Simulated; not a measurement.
# NO on Al(100), bridge start, 2x2 cell: photoemission fingerprints, part 5 of 6

What would XPS and UPS show for NO on Al(100), bridge start, 2x2 cell?

DFT, PBE, plane-wave PAW, default files, scalar-relativistic.

So far, work function, upper face (eV): step 2 (the clean face) 4.27; step 3 (relaxation) 5.34; step 4 (layer-resolved bands, DOS and potential) 5.33.

In doubt: the core-hole state may not be the lowest (step 5), which bears on core levels.

## (5) Core levels by total-energy differences

XPS shifts tell sites apart. Each chosen atom gets a core hole in a self-consistent pass of its own.

The input, input.yaml:

```yaml
crystal:
  lattice:
    - [5.713422792, 0.0, 0.0]
    - [0.0, 5.713422792, 0.0]
    - [0.0, 0.0, 25.71]
  atoms:
    - { symbol: O_h, position: [0.2499580725, 0.0, 0.7061388437], spin: 1.0 }
    - { symbol: N_h, position: [0.250173939, 0.0, 0.6582505783], spin: 1.0 }
    - { symbol: Al, position: [-0.0141628394, 0.0, 0.6083106707] }
    - { symbol: Al_h, position: [0.5146992183, 0.0, 0.6083748358] }
    - { symbol: Al_h, position: [-0.0017556386, 0.5, 0.6064664242] }
    - { symbol: Al, position: [0.5012954701, 0.5, 0.6064738524] }
    - { symbol: Al, position: [0.2500723634, 0.2459619418, 0.5289492133] }
    - { symbol: Al, position: [0.7500403101, 0.2504949341, 0.5265638049] }
    - { symbol: Al, position: [0.2500723634, 0.7540380582, 0.5289492133] }
    - { symbol: Al, position: [0.7500403101, 0.7495050659, 0.5265638049] }
    - { symbol: Al_h, position: [0.0, 0.0, 0.448852587] }
    - { symbol: Al, position: [0.5, 0.0, 0.448852587] }
    - { symbol: Al, position: [0.0, 0.5, 0.448852587] }
    - { symbol: Al, position: [0.5, 0.5, 0.448852587] }
    - { symbol: Al, position: [0.25, 0.25, 0.370283936] }
    - { symbol: Al, position: [0.75, 0.25, 0.370283936] }
    - { symbol: Al, position: [0.25, 0.75, 0.370283936] }
    - { symbol: Al, position: [0.75, 0.75, 0.370283936] }
    - { symbol: Al, position: [0.0, 0.0, 0.291715286] }
    - { symbol: Al, position: [0.5, 0.0, 0.291715286] }
    - { symbol: Al, position: [0.0, 0.5, 0.291715286] }
    - { symbol: Al, position: [0.5, 0.5, 0.291715286] }
magnetization:
  spin_polarized: true
kpoints:
  mp_grid: { grid: [8, 8, 1] }
scf:
  occupations: { method: fermi_dirac, width: 0.05 }
  n_extra_bands: 17
hamiltonian:
  xc: pbe
  pseudopotentials: { kind: paw }
output:
  forces: true
  write_potential: true
  volumetric_format: []
  core_levels:
    shells: { O_h: "1s", N_h: "1s", Al_h: "2p" }
    counted_from: fermi_level
efield:
  axis: 3
  dipole_correction: true
```

Command:

```bash
$ dft run input.yaml --threads 4 --pin off --max-ram 12288MiB --backend cpu --events-out ev --progress --plain --runs-dir out
```

Numbers of over 12 decimals in the logs are rounded to 6 here.

The log of the run:

```text
[...]
Crystal: 22 atoms, lattice volume = 839.257 Å³
Basis set: ecut = 420 eV, 16505 PW (Γ), exchange–correlation on 80×80×360 points (8 copies of the dense FFT grid, shifted against one another)
Bands: 53, of which v1, the nominal top of the filled ones, is band 36 counted from 1 (35 counted from 0)
Symmetry: 2 space group operations
k-points: 25 of 64 (time reversal used)
[...]
Starting moments: Σ|m| = 2 μB on 2 of 22 sites
[...]
SCF iter   1: F=—  HF=-11698.680828 eV  |F-HF|=—  |Δ(HF+E_count)|=         —  Δρ=2.27e-2 (↑1.33e-2 ↓2.27e-2)  dr2=2.38e1  dr2_m=7.05e-1  M=0.620 μB ∫|m|=0.858 μB  β_m=0.30  ethr=3.10e-3  p=-0.000 e·Å  D=-1.18e-7 V/Å  ΔV_dip=0.00 eV  dr2_dipole=4.57e0  V_vac-E_F(+/−)=6.70/6.70 eV  ⟨swp⟩=8.4  Hψ=15457  notcnv=0  defer=19
[...]
SCF iter  27: F=-11695.640758 eV  HF=-11695.640758 eV  |F-HF|=7.87e-9  |Δ(HF+E_count)|=   1.35e-8  Δρ=4.25e-7 (↑3.22e-7 ↓4.25e-7)  dr2=8.11e-9  dr2_m=4.27e-11  M=0.004 μB ∫|m|=0.006 μB  ethr=2.44e-11  p=-0.190 e·Å  D=-4.09e-2 V/Å  ΔV_dip=1.05 eV  dr2_dipole=1.35e-9  V_vac-E_F(+/−)=5.33/4.28 eV  ⟨swp⟩=8.2  Hψ=20821  notcnv=0
SCF 1 converged in 27 iterations: F = -11695.640758 eV  dr2 = 8.11e-9
[...]
── core hole 1/5: 1s of O_h 0 ──
── 1s of O_h 0: 529.181 eV over the cell without the hole, in 11 iterations ──
── core hole 2/5: 1s of N_h 1 ──
── 1s of N_h 1: 397.655 eV over the cell without the hole, in 14 iterations ──
── core hole 3/5: 2p of Al_h 3 ──
── 2p of Al_h 3: 72.912 eV over the cell without the hole, in 13 iterations ──
── core hole 4/5: 2p of Al_h 4 ──
── 2p of Al_h 4: 72.833 eV over the cell without the hole, in 14 iterations ──
── core hole 5/5: 2p of Al_h 10 ──
── 2p of Al_h 10: 72.939 eV over the cell without the hole, in 14 iterations ──
SCF converged after 27 iterations
Magnetization: 0.0041 μB (35.5020 up, 35.4980 down)
Absolute magnetization: 0.0055 μB (∫|ρ↑−ρ↓|, with the PAW one-centre terms)
[...]
Per-site moments (μB) at R_I (Å): [(0.00119569, 0.507873), (0.000697286, 0.507873), (1.8080784957247518e-6, 0.817692), (1.791800762462974e-6, 0.817590), (-2.2500558067516896e-5, 1.171203), (-2.291826055053539e-5, 1.171203), (-1.9077039361561245e-5, 1.159360), (1.837103287475822e-5, 1.171347), (-1.9077039361561242e-5, 1.159360), (1.837103287475824e-5, 1.171347), (3.0220782120287326e-6, 1.172520), (3.1231139856820487e- [...]
Free energy (F): -11695.640758 eV
[...]
Internal energy: -11695.561870 eV  (E = F + TS)
E sigma→0 (E₀):  -11695.601314 eV
Entropy (-TS):   -0.078888 eV (-3.586 meV/atom)
Fermi energy:    0.490682 eV
Dipole field:    D = -0.040889 V/Å  (p = -0.189644 e·Å, saw-weighted, corrected)
Work function:   Φ+ = 5.3312 eV   Φ− = 4.2799 eV
[...]
--- Forces (eV/Å), atoms counted from 1 ---
  atom   1  O_h      0.00099437     0.00000000     0.05205122
  atom   2  N_h     -0.00087368     0.00000000    -0.02528062
  atom   3  Al       0.02867252     0.00000000     0.01899255
  atom   4  Al_h    -0.02981909     0.00000000     0.01603745
  atom   5  Al_h    -0.00744873     0.00000000    -0.00568290
  atom   6  Al       0.00935162     0.00000000    -0.00567506
  atom   7  Al      -0.00042718     0.05445665     0.07769955
  atom   8  Al      -0.00053556     0.05041270     0.01939570
  atom   9  Al      -0.00042718    -0.05445665     0.07769955
  atom  10  Al      -0.00053556    -0.05041270     0.01939570
  atom  11  Al_h     0.09690142     0.00000000    -0.00064047
  atom  12  Al      -0.09669783     0.00000000    -0.00070859
  atom  13  Al       0.01187488     0.00000000    -0.00965968
  atom  14  Al      -0.01106146     0.00000000    -0.01011588
  atom  15  Al       0.00002201    -0.02953771     0.03391312
  atom  16  Al      -0.00005192     0.06118493     0.06688975
  atom  17  Al       0.00002201     0.02953771     0.03391312
  atom  18  Al      -0.00005192    -0.06118493     0.06688975
  atom  19  Al       0.00753340     0.00000000    -0.10816053
  atom  20  Al      -0.00744286     0.00000000    -0.10810675
  atom  21  Al      -0.01211218     0.00000000    -0.10435763
  atom  22  Al       0.01211310     0.00000000    -0.10444791
  max |Σ_I F_I| component: 4.14e-5 eV/Å
--- Band table (eV; the first three rows and the last of 50) ---
  k-point 0 ↑: bands = [... 32 lower, -0.7636, -0.3701, 0.0726, 0.0893, 0.1337, 0.1878, 0.5965, 0.7296, ... 13 higher]
  k-point 1 ↑: bands = [... 32 lower, -0.3632, -0.1682, -0.0948, -0.0672, 0.1656, 0.6029, 0.6251, 1.0226, ... 13 higher]
  k-point 2 ↑: bands = [... 32 lower, -0.3801, -0.1229, 0.3997, 0.6453, 0.6551, 1.0148, 1.0302, 1.0810, ... 13 higher]
  k-point 24 ↓: bands = [... 32 lower, 0.6378, 0.7640, 0.7683, 0.7878, 0.9654, 1.0815, 1.3519, 1.3815, ... 13 higher]
--- Core levels from the Fermi level (as output.core_levels.counted_from types it; a hole's nearest image at 5.7 Å) ---
  atom         alike  shell      binding/eV   shift/eV difference/eV images/eV   SCF
  O_h 0            1     1s         529.181     +0.000       529.181         –    11
  N_h 1            1     1s         397.655     +0.000       397.655         –    14
  Al_h 3           1     2p          72.912     +0.000        72.912         –    13
  Al_h 4           1     2p          72.833     -0.078        72.833         –    14
  Al_h 10          1     2p          72.939     +0.027        72.939         –    14
  the dataset of O_h with a 1s hole: scattering error 0.001 eV (0.001 eV in the local channel); free atom: scalar-relativistic, large and small components
  the dataset of N_h with a 1s hole: scattering error 0.002 eV (0.002 eV in the local channel); free atom: scalar-relativistic, large and small components
  the dataset of Al_h with a 2p hole: scattering error 0.001 eV (0.004 eV in the local channel); free atom: scalar-relativistic, large and small components
  the two lines of Al_h's 2p: 2p1/2 +0.276 eV and 2p3/2 -0.138 eV off its levels, 1 : 2 in strength
  O_h 0 1s: seeded_moment_not_kept, stability_check_not_made
  N_h 1 1s: stability_check_not_made
  Al_h 3 2p: seeded_moment_not_kept, stability_check_not_made
  Al_h 4 2p: magnetization_residual_over_threshold, negative_dielectric_reading, seeded_moment_not_kept
  Al_h 10 2p: seeded_moment_not_kept, stability_check_not_made
```

Wall time 20 min (4 threads of Arm Neoverse V1, shared host); peak memory 3.2 GiB; 79 min of CPU time.

Numbers from this step:

```yaml
absolute_magnetization: 0.005530 μB
```

Levels are total-energy differences with one electron taken from the core. The electron goes to the Fermi level, so the difference is a binding energy from E_F. The hole's nearest image is 5.7 Å away.

| atom | region | shell | level (eV) | shift (eV) | potential at nucleus, shift (V) | j lines (eV) | doubts |
| --- | --- | --- | --- | --- | --- | --- | --- |
| O1 | adsorbate | 1s | 529.18 | - | +0.00 | - | seeded moment not kept, stability check not made |
| N2 | adsorbate | 1s | 397.66 | - | +0.00 | - | stability check not made |
| Al4 | layer 1 | 2p | 72.91 | -0.03 | -0.02 | 73.19 / 72.77 | seeded moment not kept, stability check not made |
| Al5 | layer 1 | 2p | 72.83 | -0.11 | +0.02 | 73.11 / 72.70 | magnetization residual over threshold, negative dielectric reading, seeded moment not kept |
| Al11 | layer 3 | 2p | 72.94 | +0.00 | +0.00 | 73.22 / 72.80 | seeded moment not kept, stability check not made |

Levels of p, d and f shells are means over their two j lines, weighted by degeneracy; the splitting comes from the atom's own solve. Shifts count from the last listed atom of each element. A higher potential at the nucleus binds core electrons more tightly, so that column is a rough initial-state shift.

The Al 2p lines of the listed atoms alone (other atoms of the cell aren't counted), as Gaussians 0.5 eV wide, no depth weighting. The intensity by Al 2p level; read off at these points:

Al 2p level (eV), intensity (%) and a bar:
```
     71.8          0 
     71.9          0 
     72.0          0 
     72.1          1 
     72.2          3 #
     72.3         10 ###
     72.4         24 #######
     72.5         46 ##############
     72.6         72 ######################
     72.7         92 ############################
     72.8        100 ##############################
     72.9         94 ############################
     73.0         82 #########################
     73.1         69 #####################
     73.2         56 #################
     73.3         42 #############
     73.4         27 ########
     73.5         15 ####
     73.6          7 ##
     73.7          2 #
     73.8          1 
     73.9          0 
     74.0          0 
     74.1          0
```

No moment survives the cycle: this start ends non-magnetic.

## (6) A slab without images along the normal

Cutting the Coulomb interaction along the normal removes the images by another route.

The input, input.yaml:

```yaml
crystal:
  lattice:
    - [5.713422792, 0.0, 0.0]
    - [0.0, 5.713422792, 0.0]
    - [0.0, 0.0, 25.71]
  atoms:
    - { symbol: O, position: [0.2499580725, 0.0, 0.7061388437], spin: 1.0 }
    - { symbol: "N", position: [0.250173939, 0.0, 0.6582505783], spin: 1.0 }
    - { symbol: Al, position: [-0.0141628394, 0.0, 0.6083106707] }
    - { symbol: Al, position: [0.5146992183, 0.0, 0.6083748358] }
    - { symbol: Al, position: [-0.0017556386, 0.5, 0.6064664242] }
    - { symbol: Al, position: [0.5012954701, 0.5, 0.6064738524] }
    - { symbol: Al, position: [0.2500723634, 0.2459619418, 0.5289492133] }
    - { symbol: Al, position: [0.7500403101, 0.2504949341, 0.5265638049] }
    - { symbol: Al, position: [0.2500723634, 0.7540380582, 0.5289492133] }
    - { symbol: Al, position: [0.7500403101, 0.7495050659, 0.5265638049] }
    - { symbol: Al, position: [0.0, 0.0, 0.448852587] }
    - { symbol: Al, position: [0.5, 0.0, 0.448852587] }
    - { symbol: Al, position: [0.0, 0.5, 0.448852587] }
    - { symbol: Al, position: [0.5, 0.5, 0.448852587] }
    - { symbol: Al, position: [0.25, 0.25, 0.370283936] }
    - { symbol: Al, position: [0.75, 0.25, 0.370283936] }
    - { symbol: Al, position: [0.25, 0.75, 0.370283936] }
    - { symbol: Al, position: [0.75, 0.75, 0.370283936] }
    - { symbol: Al, position: [0.0, 0.0, 0.291715286] }
    - { symbol: Al, position: [0.5, 0.0, 0.291715286] }
    - { symbol: Al, position: [0.0, 0.5, 0.291715286] }
    - { symbol: Al, position: [0.5, 0.5, 0.291715286] }
  periodic: [true, true, false]
magnetization:
  spin_polarized: true
kpoints:
  mp_grid: { grid: [8, 8, 1] }
scf:
  occupations: { method: fermi_dirac, width: 0.05 }
  n_extra_bands: 24
hamiltonian:
  xc: pbe
  pseudopotentials: { kind: paw }
output:
  forces: true
  write_potential: true
  volumetric_format: []
  dos:
    projected:
      site_lists:
        adsorbate: [0, 1]
        layer_1: [2, 3, 4, 5]
        layer_2: [6, 7, 8, 9]
        layer_3: [10, 11, 12, 13]
        other_layers: [14, 15, 16, 17, 18, 19, 20, 21]
    de: 0.05
    e_range: [-30, 12]
    method: { smearing: { sigma: 0.15, scheme: gaussian } }
```

The log of the run:

```text
Warning: crystal.periodic: the lattice vector that does not repeat stood 0.000° off the slab's normal, 25.710 Å along it as the deck builds it. The run solves the slab on a vector along the normal, 45.110 Å long, with every atom where it was (on the deck's vector they left 15.06 Å outside them, and the widest stretch free of ions among them is 2.02 Å). A fractional position that the run reports is one of the run's ce [...]
crystal.periodic: the lattice vector that does not repeat stood 0.000° off the slab's normal, 25.710 Å along it as the deck builds it. The run solves the slab on a vector along the normal, 45.110 Å long, with every atom where it was (on the deck's vector they left 15.06 Å outside them, and the widest stretch free of ions among them is 2.02 Å). A fractional position that the run reports is one of the run's cell, which [...]
[...]
Crystal: 22 atoms, lattice volume = 1472.524 Å³
Basis set: ecut = 420 eV, 28915 PW (Γ), exchange–correlation on 80×80×640 points (8 copies of the dense FFT grid, shifted against one another)
Bands: 60, of which v1, the nominal top of the filled ones, is band 36 counted from 1 (35 counted from 0)
Symmetry: 2 space group operations
[...]
k-points: 25 of 64 (time reversal used)
[...]
Starting moments: Σ|m| = 2 μB on 2 of 22 sites
[...]
SCF iter   1: F=—  HF=-11698.676080 eV  |F-HF|=—  |Δ(HF+E_count)|=         —  Δρ=1.71e-2 (↑1.01e-2 ↓1.71e-2)  dr2=2.86e1  dr2_m=7.03e-1  M=0.620 μB ∫|m|=0.858 μB  β_m=0.30  ethr=3.10e-3  ⟨swp⟩=10.9  Hψ=21544  notcnv=0  defer=224
[...]
SCF iter   2: F=—  HF=-11696.648087 eV  |F-HF|=—  |Δ(HF+E_count)|=    2.03e0  Δρ=1.10e-2 (↑6.66e-3 ↓1.10e-2)  dr2=1.09e1  dr2_m=3.26e-1  M=0.638 μB ∫|m|=0.876 μB  β_m=0.30  ethr=3.10e-3  ⟨swp⟩=2.8  Hψ=5960  notcnv=0  defer=577
spin-set hold released at iteration 2 (site moments show no strong build): the magnetisation degrees of freedom join the quasi-Newton model from the next iteration; the mixer history was kept
SCF iter   3: F=—  HF=-11695.462107 eV  |F-HF|=—  |Δ(HF+E_count)|=    1.19e0  Δρ=4.16e-3 (↑4.16e-3 ↓3.91e-3)  dr2=3.21e-1  dr2_m=1.55e-1  M=0.619 μB ∫|m|=0.896 μB  β_m=0.30  ethr=3.10e-3  ⟨swp⟩=3.7  Hψ=5623  notcnv=0  defer=577
[...]
SCF iter  26: F=-11695.640794 eV  HF=-11695.640794 eV  |F-HF|=2.17e-8  |Δ(HF+E_count)|=   5.94e-9  Δρ=8.27e-8 (↑8.27e-8 ↓6.90e-8)  dr2=5.20e-10  dr2_m=5.14e-12  M=0.001 μB ∫|m|=0.001 μB  ethr=3.74e-12  ⟨swp⟩=17.3  Hψ=21838  notcnv=0
SCF 1 converged in 26 iterations: F = -11695.640794 eV  dr2 = 5.20e-10
[...]
SCF converged after 26 iterations
Magnetization: 0.0006 μB (35.5003 up, 35.4997 down)
Absolute magnetization: 0.0008 μB (∫|ρ↑−ρ↓|, with the PAW one-centre terms)
[...]
Per-site moments (μB) at R_I (Å): [(0.00017558, 0.507873), (0.000102599, 0.507873), (3.025964269215173e-7, 0.817692), (3.004710607706016e-7, 0.817590), (-3.2345328985101025e-6, 1.171203), (-3.2939773225137473e-6, 1.171203), (-2.7929188593156382e-6, 1.159360), (2.7481939388254057e-6, 1.171347), (-2.792918859315658e-6, 1.159360), (2.7481939388253913e-6, 1.171347), (4.843245029588083e-7, 1.172520), (4.990593376281459e-7 [...]
Free energy (F): -11695.640794 eV
[...]
Internal energy: -11695.561905 eV  (E = F + TS)
E sigma→0 (E₀):  -11695.601349 eV
Entropy (-TS):   -0.078889 eV (-3.586 meV/atom)
Fermi energy:    -4.805540 eV
[...]
--- Forces (eV/Å), atoms counted from 1 ---
  atom   1  O      0.00099458     0.00000000     0.05200499
  atom   2  N     -0.00087406     0.00000000    -0.02519801
  atom   3  Al     0.02861478     0.00000000     0.01897114
  atom   4  Al    -0.02976129     0.00000000     0.01601584
  atom   5  Al    -0.00745422     0.00000000    -0.00566836
  atom   6  Al     0.00935709     0.00000000    -0.00566042
  atom   7  Al    -0.00042720     0.05445514     0.07770934
  atom   8  Al    -0.00053546     0.05041375     0.01941199
  atom   9  Al    -0.00042720    -0.05445514     0.07770934
  atom  10  Al    -0.00053546    -0.05041375     0.01941199
  atom  11  Al     0.09690155     0.00000000    -0.00063405
  atom  12  Al    -0.09669802     0.00000000    -0.00070225
  atom  13  Al     0.01187184     0.00000000    -0.00965357
  atom  14  Al    -0.01105848     0.00000000    -0.01010983
  atom  15  Al     0.00002205    -0.02954058     0.03390305
  atom  16  Al    -0.00005195     0.06118325     0.06687809
  atom  17  Al     0.00002205     0.02954058     0.03390305
  atom  18  Al    -0.00005195    -0.06118325     0.06687809
  atom  19  Al     0.00753472     0.00000000    -0.10818212
  atom  20  Al    -0.00744413     0.00000000    -0.10812829
  atom  21  Al    -0.01211189     0.00000000    -0.10438229
  atom  22  Al     0.01211285     0.00000000    -0.10447263
  max |Σ_I F_I| component: 5.10e-6 eV/Å
--- Band table (eV; the first three rows and the last of 50) ---
  k-point 0 ↑: bands = [... 32 lower, -6.0598, -5.6660, -5.2235, -5.2070, -5.1615, -5.1084, -4.6990, -4.5666, ... 20 higher]
  k-point 1 ↑: bands = [... 32 lower, -5.6594, -5.4643, -5.3910, -5.3631, -5.1303, -4.6934, -4.6702, -4.2736, ... 20 higher]
  k-point 2 ↑: bands = [... 32 lower, -5.6763, -5.4186, -4.8953, -4.6509, -4.6409, -4.2814, -4.2659, -4.2152, ... 20 higher]
  k-point 24 ↓: bands = [... 32 lower, -4.6584, -4.5322, -4.5281, -4.5084, -4.3309, -4.2156, -3.9443, -3.9147, ... 20 higher]
  the weakly bound empty levels are not read free of the cell's end (no_gap_told)
```

The job ended after 9.1 min (4 threads; peak memory 4.5 GiB; 36 min of CPU time).

This step gave:

```yaml
fermi_energy: -4.806 eV
absolute_magnetization: 0 μB
```

Maxima picked by a test of local sharpness, so broad peaks and shoulders can be missing; peaks within 0.45 eV of a curve's cut are left out. Valence peaks, by row:

| photon energy (eV) | binding energy (eV) | height (% of the maximum within 13 eV) | main shell | its share (%) |
| --- | --- | --- | --- | --- |
| 21.2 | 7.1 | 100 | N 2p | 59.36 |
| 21.2 | 0.55 | 49.92 | O 2p | 56.38 |
| 60 | 24 | 32.79 | O 2s | 44.5 |
| 60 | 12.9 | 39.77 | N 2s | 39.23 |
| 60 | 7.15 | 100 | O 2p | 50.67 |
| 60 | 0.6 | 56.33 | O 2p | 66.35 |
| 1487 | 24 | 100.8 | O 2s | 74.38 |
| 1487 | 12.9 | 100 | N 2s | 47.58 |
| 1487 | 7.5 | 81.69 | Al 3s | 52.79 |
| 1487 | 5 | 63.17 | Al 3s | 81.89 |
| 1487 | 3.75 | 72.8 | Al 3s | 83.83 |
| 1487 | 2.85 | 80.46 | Al 3s | 83.13 |
| 1487 | 1.5 | 79.75 | Al 3s | 78.96 |
| 1487 | 0.75 | 81.33 | Al 3s | 74.88 |
| 8048 | 24 | 66.31 | O 2s | 76.66 |
| 8048 | 12.9 | 66.4 | O 2s | 46.4 |
| 8048 | 7.5 | 80.29 | Al 3s | 76.2 |
| 8048 | 5 | 78.6 | Al 3s | 95.63 |
| 8048 | 3.75 | 91.45 | Al 3s | 96.44 |
| 8048 | 2.85 | 100 | Al 3s | 96.28 |
| 8048 | 1.55 | 94.57 | Al 3s | 95.61 |
| 8048 | 0.8 | 93.15 | Al 3s | 94.88 |

The planar mean, electrostatic potential oscillates, so the rows of the table below give means over windows of 2.11 Å about each position, cut where the curve ends. Its maxima inside the range that stand out by 2 % of the span (Å: eV): 8.5: -2.18, 10.6: -2.13, 12.5: -2.04, 14.7: -2.02, 17.6: 2.88, 22.0: 5.33. Its minima: 7.6: -5.92, 9.6: -6.11, 11.6: -6.08, 13.5: -6.12, 15.5: -5.98, 18.0: 2.54.

From the Fermi level. Table of planar mean, electrostatic potential by z; means over each step:

z (Å), planar mean, electrostatic potential (eV) and a bar from the least value:
```
     1.05       4.28 ###########################
     3.17       4.28 ###########################
     5.28       3.79 #########################
     7.39      -3.87 ##
     9.50      -4.57 
    11.61      -4.53 
    13.72      -4.54 
    15.83      -4.14 #
    17.94       2.74 ######################
    20.05       5.30 ##############################
    22.16       5.33 ##############################
    24.27       5.33 ##############################
    26.38       5.33 ##############################
    28.49       5.33 ##############################
    30.60       5.33 ##############################
    32.71       5.33 ##############################
    34.82       5.08 #############################
    36.93       4.29 ###########################
    39.04       4.28 ###########################
    41.15       4.28 ###########################
    43.26       4.28 ###########################
```

Spectra as before, but with a recipe of its own (widths, and in some runs the light), which changes peak heights and what is resolved: Gaussian 0.6 eV, Lorentzian 0.05 eV plus 0.03 times the binding energy, linear light, analyser at 30°, emission 60° from the normal, Fermi edge at 20 K; some photon energies differ too.

The two runs compared:

| quantity | this run | base run | difference |
| --- | --- | --- | --- |
| work function, lower face (eV) | 4.2802 | 4.2801 | 1.0e-4 |

The work function move by 0.00 eV at most against the base run, so this change doesn't matter for them.

(Part 5 of 6 ends here.)

[Logs are printed without paths, hosts, clocks, repeated set-up lines and the standing remarks that a program may print on its own settings, such as how far it seeks lower states.]

[Hosts, paths, dates, database ids (printed as entryN), source tags and the programs' standing remarks are cut or masked in the printed files.]

[Maps of the electrostatic potential energy from the program leave out the sawtooth potential of an applied field or a dipole correction, so their vacuum need not be flat; work functions include it.]
